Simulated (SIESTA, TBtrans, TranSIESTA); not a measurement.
# Transport through 5 layers of Rh in Ni(100), on the host's in-plane sites, part 3 of 4

Aim: the magnetoresistance of 5 layers of Rh in Ni(100), on the host's in-plane sites. The current runs along the third cell vector; the first and last atoms are layers of the leads.

SIESTA 5.4.2, TranSIESTA 5.4.2 and TBtrans 5.4.2; PBE, numerical atomic orbitals (SZP), PseudoDojo norm-conserving files converted to PSML; Green functions with half-infinite leads (the session's first sound run).

So far. Step 2 (The electrode): SIESTA lists orbital radii in bohr. The longest on the lead's atoms, 6.17 bohr, is 3.26 Å, so two such orbitals overlap up to 6.53 Å; the nearest atoms of layers two apart are 8.97 Å apart. The projectors of the pseudopotentials let the Hamiltonian reach a little farther than the overlap. Step 3 (The junction at zero bias, case parallel): The open region is not held to a fixed charge; it ends 4.0e-4 electron over neutrality, which is small.

## (4) T(E) at 0 V, case parallel

This step: PBE, numerical atomic orbitals (SZP), PseudoDojo norm-conserving files converted to PSML; open system by non-equilibrium Green functions (TBtrans 5.4.2).

T(E) comes from the Green function of the saved Hamiltonian with both leads attached, energy by energy.

Contents of TBT.fdf:

```
TS.Voltage 0 eV
%block TBT.k
  20 0 0 0.0
  0 20 0 0.0
  0 0 1 0.0
%endblock TBT.k
%block TBT.Contour.line
  from -1.02 eV to 1.02 eV
  delta 0.04 eV
  method mid-rule
%endblock TBT.Contour.line
TBT.T.Bulk true
TBT.DOS.Gf true
TBT.T.Eig 0
TBT.Elecs.Eta 0.0001 eV
%include DEV.fdf
```

Run with:

```console
> OMP_NUM_THREADS=1 mpirun -n 4 tbtrans TBT.fdf > parallel.tbt0.out
```

Log:

```text
[set-up: chosen lines alone; mixer, timer, moment and ruler lines and repeats of a warning are left out throughout]
                           *  WELCOME TO TBtrans  *
reinit: Reading from file TBT.fdf
reinit: System Label: DEV
tbt: Number of transport k-points = 202
tbt: Electronic temperature (reference)             =  300.0000 K
tbt: No applied bias
tbt:           >> Electrodes <<
tbt: >> Left
tbt:   Chemical shift                               =    0.000000 eV
tbt:   Electronic temperature                       =  300.000000 K
tbt:   Electrode self-energy imaginary Eta          =  0.1000E-03 eV
tbt: >> Right
tbt:   Chemical shift                               =    0.000000 eV
tbt:   Electronic temperature                       =  300.000000 K
tbt:   Electrode self-energy imaginary Eta          =  0.1000E-03 eV
ts:              >> TBtrans contour <<
 Left principal cell is perfect!
 Right principal cell is perfect!
Region (10): [A]-device
  [ 5 -- 14 ]
  [ 1 -- 4 ]
  [ 5 -- 8 ]
  [ 15 -- 18 ]
  [ 11 -- 14 ]
Region (3): [TRI] device region
tbt: [memory] sum of electrode and sparse: 4.286 MB
tbt: Estimated file size of DEV.TBT_UP.nc: 9.325 MB
[...]
Currents (ensure entire Fermi function window):
Left -> Right, V [V] / I [A]:  0.00000     V /  0.00000     A
Left -> Right, V [V] / P [W]:  0.00000     V /  0.00000     W
[...]
tbt: Estimated file size of DEV.TBT_DN.nc: 9.325 MB
[...]
Currents (ensure entire Fermi function window):
Left -> Right, V [V] / I [A]:  0.00000     V /  0.00000     A
Left -> Right, V [V] / P [W]:  0.00000     V /  0.00000     W
```

Run time: 84 s. Hardware: 4 MPI ranks of Arm Neoverse V2, shared host; peak memory 0.26 GiB.

Numbers from this step:

```yaml
transmission_of_spin_up: 0.5478
transmission_of_spin_down: 1.404
open_channels_spin_up: 0.8521
open_channels_spin_down: 2.166
conductance: 0.9455 G₀
conductance_per_area: 1.18e15 S/m²
```

Each spin. The transmission by energy, zero at the Fermi level:

| energy (eV) | up | down |
| --- | --- | --- |
| -1.000 | 0.965 | 0.966 |
| -0.960 | 0.956 | 0.971 |
| -0.920 | 0.987 | 1.03 |
| -0.880 | 0.970 | 1.05 |
| -0.840 | 0.942 | 1.06 |
| -0.800 | 1.02 | 1.10 |
| -0.720 | 1.01 | 1.19 |
| -0.680 | 0.958 | 1.20 |
| -0.640 | 0.866 | 1.19 |
| -0.560 | 0.599 | 1.22 |
| -0.520 | 0.476 | 1.16 |
| -0.440 | 0.530 | 1.15 |
| -0.400 | 0.575 | 1.20 |
| -0.360 | 0.577 | 1.21 |
| -0.320 | 0.620 | 1.17 |
| -0.280 | 0.589 | 1.22 |
| -0.240 | 0.615 | 1.24 |
| -0.200 | 0.617 | 1.26 |
| -0.120 | 0.557 | 1.29 |
| -0.080 | 0.547 | 1.26 |
| -0.040 | 0.547 | 1.32 |
| 0.000 | 0.548 | 1.40 |
| 0.040 | 0.525 | 1.37 |
| 0.080 | 0.503 | 1.33 |
| 0.120 | 0.499 | 1.21 |
| 0.200 | 0.567 | 0.858 |
| 0.240 | 0.536 | 0.702 |
| 0.280 | 0.521 | 0.690 |
| 0.360 | 0.552 | 0.653 |
| 0.400 | 0.592 | 0.592 |
| 0.440 | 0.587 | 0.553 |
| 0.520 | 0.553 | 0.515 |
| 0.560 | 0.544 | 0.555 |
| 0.640 | 0.548 | 0.576 |
| 0.680 | 0.547 | 0.586 |
| 0.720 | 0.544 | 0.576 |
| 0.800 | 0.548 | 0.576 |
| 0.840 | 0.560 | 0.590 |
| 0.880 | 0.572 | 0.593 |
| 0.960 | 0.559 | 0.616 |
| 1.000 | 0.569 | 0.600 |

At the mean Fermi level; k in fractions of b1, b2. Transmission by k, spin up, the first 40 of 202 rows:

| k1 | k2 | weight | t |
| --- | --- | --- | --- |
| -0.45 | 0 | 0.005 | 1.58 |
| -0.4 | 0 | 0.005 | 0.5987 |
| -0.35 | 0 | 0.005 | 0.8429 |
| -0.3 | 0 | 0.005 | 0.9998 |
| -0.25 | 0 | 0.005 | 0.9927 |
| -0.2 | 0 | 0.005 | 0.9718 |
| -0.15 | 0 | 0.005 | 0.9659 |
| -0.1 | 0 | 0.005 | 0.9985 |
| -0.05 | 0 | 0.005 | 0.747 |
| 0 | 0 | 0.0025 | 0.7458 |
| 0.5 | 0 | 0.0025 | 1.6 |
| -0.45 | 0.05 | 0.005 | 0.5318 |
| -0.4 | 0.05 | 0.005 | 0.8378 |
| -0.35 | 0.05 | 0.005 | 0.8008 |
| -0.3 | 0.05 | 0.005 | 0.5479 |
| -0.25 | 0.05 | 0.005 | 0.4308 |
| -0.2 | 0.05 | 0.005 | 0.7578 |
| -0.15 | 0.05 | 0.005 | 0.9186 |
| -0.1 | 0.05 | 0.005 | 0.98 |
| -0.05 | 0.05 | 0.005 | 0.8901 |
| 0 | 0.05 | 0.005 | 0.747 |
| 0.05 | 0.05 | 0.005 | 0.8901 |
| 0.1 | 0.05 | 0.005 | 0.98 |
| 0.15 | 0.05 | 0.005 | 0.9186 |
| 0.2 | 0.05 | 0.005 | 0.7578 |
| 0.25 | 0.05 | 0.005 | 0.4308 |
| 0.3 | 0.05 | 0.005 | 0.5479 |
| 0.35 | 0.05 | 0.005 | 0.8008 |
| 0.4 | 0.05 | 0.005 | 0.8378 |
| 0.45 | 0.05 | 0.005 | 0.5318 |
| 0.5 | 0.05 | 0.005 | 0.4463 |
| -0.45 | 0.1 | 0.005 | 0.04105 |
| -0.4 | 0.1 | 0.005 | 0.6659 |
| -0.35 | 0.1 | 0.005 | 0.1267 |
| -0.3 | 0.1 | 0.005 | 0.9895 |
| -0.25 | 0.1 | 0.005 | 0.9908 |
| -0.2 | 0.1 | 0.005 | 0.9917 |
| -0.15 | 0.1 | 0.005 | 0.9785 |
| -0.1 | 0.1 | 0.005 | 0.8098 |
| -0.05 | 0.1 | 0.005 | 0.98 |

Mulliken DOS an atom, spin up over height of the atomic layer and energy from the Fermi level.

Values in states/eV, 22 rows by 10 columns, each cell a mean:
```
 0.1  0.1  0.2  0.1  0.1  0.1  0.2  0.1  0.1  0.1
 0.1  0.1  0.2  0.2  0.1  0.2  0.2  0.1  0.1  0.1
 0.1  0.1  0.2  0.2  0.2  0.2  0.2  0.1  0.1  0.2
 0.1  0.1  0.2  0.2  0.2  0.2  0.2  0.1  0.2  0.2
 0.2  0.1  0.3  0.4  0.5  0.4  0.3  0.1  0.2  0.2
 0.2  0.2  0.3  0.5  0.5  0.5  0.3  0.2  0.2  0.2
 0.1  0.2  0.4  0.5  0.6  0.5  0.4  0.2  0.1  0.1
 0.2  1.7 20.8 37.0 14.9 37.0 20.8  1.7  0.2  0.2
 0.1  0.2  0.6  0.9  0.7  0.9  0.6  0.2  0.1  0.2
 0.2  0.2  0.4  0.6  0.5  0.6  0.4  0.2  0.2  0.2
 0.2  0.3  0.7  0.6  0.6  0.6  0.7  0.3  0.2  0.2
 0.2  0.2  0.5  0.4  0.3  0.4  0.5  0.2  0.2  0.2
 0.2  0.3  0.8  0.7  0.8  0.7  0.8  0.3  0.2  0.2
 0.2  0.3  0.6  0.6  0.8  0.6  0.6  0.3  0.2  0.2
 0.2  0.3  0.6  0.4  0.4  0.4  0.6  0.3  0.2  0.2
 0.3  0.6  1.0  0.6  0.5  0.6  1.0  0.6  0.3  0.3
 0.4  0.5  0.7  0.6  0.5  0.6  0.7  0.5  0.4  0.5
 1.1  1.0  0.7  0.6  0.7  0.6  0.7  1.0  1.0  1.2
 1.9  1.4  0.7  0.8  0.7  0.8  0.7  1.4  1.8  2.4
 1.9  1.5  0.8  0.8  0.6  0.8  0.8  1.5  1.9  2.3
 1.5  1.4  0.7  0.6  0.6  0.6  0.7  1.4  1.5  1.6
 1.4  1.3  0.8  0.8  0.8  0.8  0.8  1.3  1.4  1.3
```
Columns: height of the atomic layer (Å) from 7.92 to 26.3 (not evenly spaced); rows upwards: energy from the Fermi level (eV) from -1 to 1.

At the mean Fermi level; k in fractions of b1, b2. Transmission by k, spin down, the first 40 of 202 rows:

| k1 | k2 | weight | t |
| --- | --- | --- | --- |
| -0.45 | 0 | 0.005 | 0.5648 |
| -0.4 | 0 | 0.005 | 0.5523 |
| -0.35 | 0 | 0.005 | 2.161 |
| -0.3 | 0 | 0.005 | 1.944 |
| -0.25 | 0 | 0.005 | 1.998 |
| -0.2 | 0 | 0.005 | 1.591 |
| -0.15 | 0 | 0.005 | 1.551 |
| -0.1 | 0 | 0.005 | 1.653 |
| -0.05 | 0 | 0.005 | 2.079 |
| 0 | 0 | 0.0025 | 2.802 |
| 0.5 | 0 | 0.0025 | 0.7253 |
| -0.45 | 0.05 | 0.005 | 1.012 |
| -0.4 | 0.05 | 0.005 | 0.9531 |
| -0.35 | 0.05 | 0.005 | 2.099 |
| -0.3 | 0.05 | 0.005 | 1.971 |
| -0.25 | 0.05 | 0.005 | 1.992 |
| -0.2 | 0.05 | 0.005 | 1.754 |
| -0.15 | 0.05 | 0.005 | 1.455 |
| -0.1 | 0.05 | 0.005 | 1.731 |
| -0.05 | 0.05 | 0.005 | 1.982 |
| 0 | 0.05 | 0.005 | 2.079 |
| 0.05 | 0.05 | 0.005 | 1.982 |
| 0.1 | 0.05 | 0.005 | 1.731 |
| 0.15 | 0.05 | 0.005 | 1.455 |
| 0.2 | 0.05 | 0.005 | 1.754 |
| 0.25 | 0.05 | 0.005 | 1.992 |
| 0.3 | 0.05 | 0.005 | 1.971 |
| 0.35 | 0.05 | 0.005 | 2.099 |
| 0.4 | 0.05 | 0.005 | 0.9531 |
| 0.45 | 0.05 | 0.005 | 1.012 |
| 0.5 | 0.05 | 0.005 | 0.9633 |
| -0.45 | 0.1 | 0.005 | 1.299 |
| -0.4 | 0.1 | 0.005 | 1.037 |
| -0.35 | 0.1 | 0.005 | 2.077 |
| -0.3 | 0.1 | 0.005 | 1.988 |
| -0.25 | 0.1 | 0.005 | 1.997 |
| -0.2 | 0.1 | 0.005 | 1.912 |
| -0.15 | 0.1 | 0.005 | 1.245 |
| -0.1 | 0.1 | 0.005 | 1.651 |
| -0.05 | 0.1 | 0.005 | 1.731 |

Mulliken DOS an atom, spin down over height of the atomic layer and energy from the Fermi level.

Ten even steps from '0' (0.1 states/eV) to '9' (8.9 states/eV), each cell a mean:
```
0000000000
0000000000
0000000000
0000000000
0000000000
0000000000
0000000000
0000000000
1100000111
1100000112
1100000111
1100000111
1100000111
1100000111
1100000111
0000000000
1100100111
1101010111
1211111212
1100000111
1100000111
2915851921
```
Columns: height of the atomic layer (Å) from 7.92 to 26.3 (not evenly spaced); rows upwards: energy from the Fermi level (eV) from -1 to 1.

Each spin. Table of open channels of the lead by energy, zero at the Fermi level:

| energy (eV) | up | down |
| --- | --- | --- |
| -1.000 | 2.12 | 1.52 |
| -0.920 | 2.19 | 1.86 |
| -0.800 | 2.38 | 1.84 |
| -0.720 | 2.52 | 1.86 |
| -0.600 | 1.46 | 1.79 |
| -0.520 | 0.694 | 1.78 |
| -0.440 | 0.812 | 1.74 |
| -0.320 | 0.782 | 1.70 |
| -0.240 | 0.802 | 1.93 |
| -0.160 | 0.812 | 1.90 |
| -0.040 | 0.852 | 2.02 |
| 0.000 | 0.852 | 2.17 |
| 0.040 | 0.852 | 2.23 |
| 0.160 | 0.842 | 2.14 |
| 0.240 | 0.862 | 1.47 |
| 0.320 | 0.882 | 1.26 |
| 0.440 | 0.922 | 0.842 |
| 0.520 | 0.922 | 0.812 |
| 0.600 | 0.942 | 0.852 |
| 0.720 | 0.942 | 0.852 |
| 0.800 | 0.912 | 0.852 |
| 0.920 | 0.912 | 0.922 |
| 1.000 | 0.942 | 0.942 |

The conductance is 0.946 G0. By hand: With G0 = 2e²/h = 77.48 µS, G = 0.946 × 77.48 µS = 73.3 µS, a resistance of 13.6 kΩ a cell. Per area that is a resistance of 8.5e-4 Ω µm².

## (5) The second electrode, moments turned, case antiparallel

This step: PBE, numerical atomic orbitals (SZP), PseudoDojo norm-conserving files converted to PSML; periodic bulk run (SIESTA 5.4.2).

System of this step: principal layer of the right lead, moments turned. The cell holds 4 atoms: 4 Ni. Its edges and angles: a = 2.489 Å, b = 2.489 Å, c = 7.040 Å, α = 90.0°, β = 90.0°, γ = 90.0°. The structure's axis is c.

With opposed moments the two leads differ, so the upper one needs an electrode run of its own, started with the moments turned.

Contents of ELECR.fdf:

```
SystemLabel ELECR
NumberOfAtoms 4
NumberOfSpecies 2
%block ChemicalSpeciesLabel
  1 28 Ni
  2 45 Rh
%endblock ChemicalSpeciesLabel
LatticeConstant 1.0 Ang
%block LatticeVectors
  2.489016 0.000000 0.000000
  0.000000 2.489016 0.000000
  0.000000 0.000000 7.040000
%endblock LatticeVectors
AtomicCoordinatesFormat Ang
%block AtomicCoordinatesAndAtomicSpecies
  0.000000 0.000000 0.880000 1
  1.244508 1.244508 2.640000 1
  0.000000 0.000000 4.400000 1
  1.244508 1.244508 6.160000 1
%endblock AtomicCoordinatesAndAtomicSpecies
%block DM.InitSpin
  1 -0.70
  2 -0.70
  3 -0.70
  4 -0.70
%endblock DM.InitSpin
XC.Functional GGA
XC.Authors PBE
PAO.BasisSize SZP
PAO.EnergyShift 0.01 Ry
PAO.SplitNorm 0.15
Mesh.Cutoff 300 Ry
ElectronicTemperature 300 K
Spin polarized
MaxSCFIterations 200
SCF.MustConverge true
SCF.DM.Tolerance 0.0001
SCF.H.Tolerance 0.001 eV
SCF.Mixer.Method Pulay
SCF.Mixer.Weight 0.05
SCF.Mixer.History 10
WriteMullikenPop 1
%block kgrid.MonkhorstPack
  10 0 0 0.0
  0 10 0 0.0
  0 0 14 0.0
%endblock kgrid.MonkhorstPack
Diag.ParallelOverK true
TS.HS.Save true
TS.DE.Save true
```

Run with:

```console
> OMP_NUM_THREADS=1 mpirun -n 4 siesta ELECR.fdf > antiparallel.lead2.out
```

Log:

```text
[set-up: chosen lines alone; mixer, timer, moment and ruler lines and repeats of a warning are left out throughout]
                           *  WELCOME TO SIESTA  *
reinit: Reading from file ELECR.fdf
reinit: System Label: ELECR
Semicore shell(s) with  8 electrons included in the valence for Ni
Semicore shell(s) with  8 electrons included in the valence for Rh
# WARNING: This information might be incomplete!
siesta: System type = bulk
initatomlists: Number of atoms, orbitals, and projectors:      4    52    72
redata: Spin configuration                          = collinear
redata: Mesh Cutoff                                 =   300.0000 Ry
redata: Max. number of SCF Iter                     =      200
Total number of electrons:    72.000000
siesta: k-grid: Number of k-points = 760
Attempting to read DM from file... Failed...
InitMesh: MESH = 30 x 30 x 80 = 72000
InitMesh: Mesh cutoff (required, used) =   300.000   356.892 Ry
[...]
iscf     Eharris(eV)        E_KS(eV)     FreeEng(eV)     dDmax    Ef(eV) dHmax(eV)
   scf:    1   -18248.703013   -18252.026100   -18252.039744  0.908164 -0.916941  7.677643
   scf:    2   -18253.702523   -18252.880532   -18252.894168  0.014430 -1.164714  6.784285
   scf:    3   -18256.799280   -18255.809264   -18255.823764  0.093907 -2.998150  0.242805
   scf:    4   -18255.819510   -18255.817634   -18255.832052  0.004848 -2.897383  0.325389
   scf:    5   -18255.831660   -18255.824508   -18255.838871  0.006360 -2.911064  0.051018
   scf:    6   -18255.824750   -18255.824632   -18255.838987  0.000259 -2.914185  0.040315
   scf:    7   -18255.825518   -18255.825062   -18255.839327  0.002110 -2.923123  0.009730
   scf:    8   -18255.825131   -18255.825093   -18255.839339  0.000806 -2.921349  0.008680
mix: Pulay -- inversion failed, > SVD [rank/size] 5 / 7
   scf:    9   -18255.825091   -18255.825093   -18255.839344  0.000135 -2.919965  0.003103
   scf:   10   -18255.825094   -18255.825093   -18255.839344  0.000008 -2.919868  0.002895
   scf:   11   -18255.825094   -18255.825094   -18255.839344  0.000006 -2.919789  0.002722
   scf:   12   -18255.825096   -18255.825095   -18255.839344  0.000022 -2.919781  0.002961
   scf:   13   -18255.825111   -18255.825103   -18255.839345  0.000097 -2.918422  0.000133
SCF Convergence by DM+H criterion
max |DM_out - DM_in|         :     0.0000967562
max |H_out - H_in|      (eV) :     0.0001326429
SCF cycle converged after 13 iterations
[...]
siesta: E_KS(eV) =           -18255.8251
[...]
Max    0.000000    constrained
[...]
siesta: Final energy (eV):
siesta:  Band Struct. =   -2652.409785
siesta:       Kinetic =    8688.306812
siesta:       Hartree =    5145.211612
siesta:         Edftu =       0.000000
siesta:       Eso     =       0.000000
siesta:    Ext. field =       0.000000
siesta:         Exch. =   -2220.614628
siesta:         Corr. =    -120.527815
siesta:     Bulk bias =       0.000000
siesta:   Exch.-corr. =   -2341.142442
siesta:  Ion-electron =  -19203.672402
siesta:       Ion-ion =  -10544.528682
siesta:       Ekinion =       0.000000
siesta: D3 dispersion =       0.000000
siesta:         Total =  -18255.825103
siesta:         Fermi =      -2.918422
[...]
WARNING: BASIS_ENTHALPY and BASIS_HARRIS_ENTHALPY files are deprecated. They will be removed in future releases.
[...]
Mulliken Atomic Populations:
Atom #   charge [q] valence [e]      Sz [e]  Species
     1     0.000000   18.000000   -0.715168  Ni
     2     0.000000   18.000000   -0.715168  Ni
     3    -0.000000   18.000000   -0.715168  Ni
     4    -0.000000   18.000000   -0.715168  Ni
-------------------------------------------
 Total     0.000000               -2.860673
[...]
Job completed
Job completed
```

The job ended after 15 s (4 MPI ranks; peak memory 0.69 GiB).

Numbers from this step:

```
orbitals : 52
```

Mulliken moment by atom:

| atom | Mulliken moment (μB) |
| --- | --- |
| Ni1 | -0.716 |
| Ni2 | -0.716 |
| Ni3 | -0.716 |
| Ni4 | -0.716 |

(Part 3 of 4 ends here.)

[Logs are printed without paths, hosts, clocks, repeated set-up lines and the standing remarks that a program may print on its own settings, such as how far it seeks lower states.]

[Hosts, paths, dates, database ids (printed as entryN), source tags and the programs' standing remarks are cut or masked in the printed files.]

[The hand estimate by Mott's formula is printed only where it lies within 25 % of the full integral.]
